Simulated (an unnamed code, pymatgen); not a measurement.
# Powder pattern of Ge₂Rh₂W

Space group I4/mmm (no. 139), a = 3.8708 Å, c = 10.5346 Å.

| site | atom | x | y | z |
| --- | --- | --- | --- | --- |
| 2a | W | 0 | 0 | 0 |
| 4d | Rh | 1/2 | 0 | 1/4 |
| 4e | Ge | 0 | 0 | 0.3869 |

A made-up structure: cell and coordinates come from a PBE relaxation of a made-up starting structure.

Predict the lines for neutrons of λ = 1.5402 Å, 10° to 110° (lines of intensity 0.5 or more), with isotropic B of 0.74 Å² (W), 1.32 Å² (Rh) and 1.4 Å² (Ge).

```
 2θ (°)   d (Å)      I     hkl
 16.814  5.2673    6.6     002
 24.474  3.6333   35.1     101
 32.683  2.7371   15.8     110
 34.447  2.6008   58.5     103
 36.973  2.4287  100.0     112
 46.894  1.9354   91.7     200
 47.881  1.8978   79.5     114
 49.183  1.8505   60.7     105
 50.164  1.8166    2.6     202
 52.031  1.7558    6.4     006
 53.594  1.7082   13.3     211
 59.470  1.5527   39.3     213
 62.812  1.4778    9.1     116
 68.488  1.3685   42.9     220
 70.307  1.3375   59.9     215
 71.098  1.3246    1.2     222
 71.580  1.3168   16.5     008
 72.627  1.3004   12.7     206
 73.928  1.2807    3.2     301
 77.973  1.2241    5.8     310
 78.969  1.2111   11.5     303
 80.467  1.1923   43.8     312
 80.930  1.1866    2.7     118
 86.840  1.1204    5.6     109
 87.859  1.1100   46.0     314
 88.835  1.1003   19.7     305
 90.039  1.0887   43.8     208
 91.035  1.0794    8.1     226
 92.281  1.0680    4.0     321
 97.199  1.0267   16.6     323
100.160  1.0041    8.6     316
103.127  0.9831   30.8  1 1 10
105.161  0.9696    7.9     219
105.463  0.9677   20.9     400
107.237  0.9565   30.4     325
108.501  0.9489   34.1     228
```

The strongest lines are 112 at 36.97°, 200 at 46.89° and 114 at 47.88°. Calculated with pymatgen: kinematic powder neutron diffraction, constant wavelength, bound coherent scattering lengths of natural elements, Lorentz factor 1/(sin² θ cos θ), nuclear scattering alone.

Intensity goes as |F|² × multiplicity × Lorentz factor, with F = Σ b exp(−B s²) × Σ exp 2πi(hx + ky + lz) over the elements, s = sin θ/λ (b in fm):

| hkl | s (Å⁻¹) | W: b·T × phase sum | Rh: b·T × phase sum | Ge: b·T × phase sum | abs F | m | L | I |
| --- | --- | --- | --- | --- | --- | --- | --- | --- |
| 112 | 0.206 | 4.71 × (2.00) | 5.56 × (4.00) | 7.71 × (0.60) | 36.3 | 8 | 10.5 | 100.0 |
| 116 | 0.338 | 4.47 × (2.00) | 5.06 × (4.00) | 6.97 × (-1.74) | 17.0 | 8 | 4.3 | 9.1 |
| 200 | 0.258 | 4.63 × (2.00) | 5.38 × (4.00) | 7.45 × (4.00) | 60.6 | 4 | 6.9 | 91.7 |

For 112, |F| is 58 % of what all atoms in phase would give; for 116 it is 30 %.

Run times and hardware (Ge2Rh2W), all on 4 threads of Intel Xeon Platinum 8488C (Sapphire Rapids), shared host:

| program | run | level | atoms | k-mesh | cutoff | wall time |
| --- | --- | --- | --- | --- | --- | --- |
| pymatgen | neutron powder pattern | – | – | – | – | 1.5 s |
| unnamed code | cell relaxation | PBE | 5 | 9×9×9 | 420 eV | 27 s |

[Logs are printed without paths, hosts, clocks, repeated set-up lines and the standing remarks that a program may print on its own settings, such as how far it seeks lower states.]

[A formula made up here can match a known compound.]
